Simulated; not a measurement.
Records of electronic-structure calculations.

```xyz
4
Lattice="3.540 0.000 0.000 -1.770 3.066 0.000 0.000 0.000 5.975" Properties=species:S:1:pos:R:3 pbc="T T T" subject="Lattice dynamics of LiCl (model cell, started as NiAs type)" method="DFT PBEsol, scalar-relativistic, plane waves, PAW" program="unnamed code" settings_of_one_run="cutoff 420 eV, 6×6×4 k-mesh, 3×3×1 q-mesh, fixed occupations" cost="3 runs, 1.7 min in all on 4 threads of Intel Xeon Platinum 8488C (Sapphire Rapids), shared host (the runs of this entry)" notes="The structure was built from a prototype and need not be the compound’s stable phase. The program’s warnings: phonon interpolation lacks quadrupole term. The q mesh is too sparse to interpolate, so only the solved wavevectors are given. The program warns that the interpolation holds no quadrupole term, so branches close to Γ can be off in this crystal. The starting cell was built on a prototype and not taken from a measurement, so the phase need not exist. These are harmonic frequencies at zero temperature: anharmonic shifts, linewidths and thermal expansion are left out." space_group_after_relaxation_within_0p01_a="P6_3/mmc" volume_per_atom="16.2 Å³" gap_on_the_k_mesh="6.31 eV" highest_optical_mode_at_the_zone_centre_no_lo_to_term="452 cm⁻¹" top_of_the_zone_centre_spectrum_with_the_field="452 cm⁻¹" lowest_optical_zone_centre_mode="121 cm⁻¹" mean_high_frequency_dielectric_constant="3.08" mean_static_dielectric_constant="10.6" largest_born_charge_third_of_the_trace="1.17 e" lowest_mode_on_the_q_mesh_acoustic_modes_at_gamma_apart="95.8 cm⁻¹" imaginary_modes_on_the_3x3x1_q_mesh="none"
Li    0.000    0.000    0.000
Li    0.000    0.000    2.987
Cl    0.000    2.044    1.494
Cl    1.770    1.022    4.481
```

[Logs are printed without paths, hosts, clocks, repeated set-up lines and the standing remarks that a program may print on its own settings, such as how far it seeks lower states.]

[Hosts, paths, dates, database ids (printed as entryN), source tags and the programs' standing remarks are cut or masked in the printed files.]
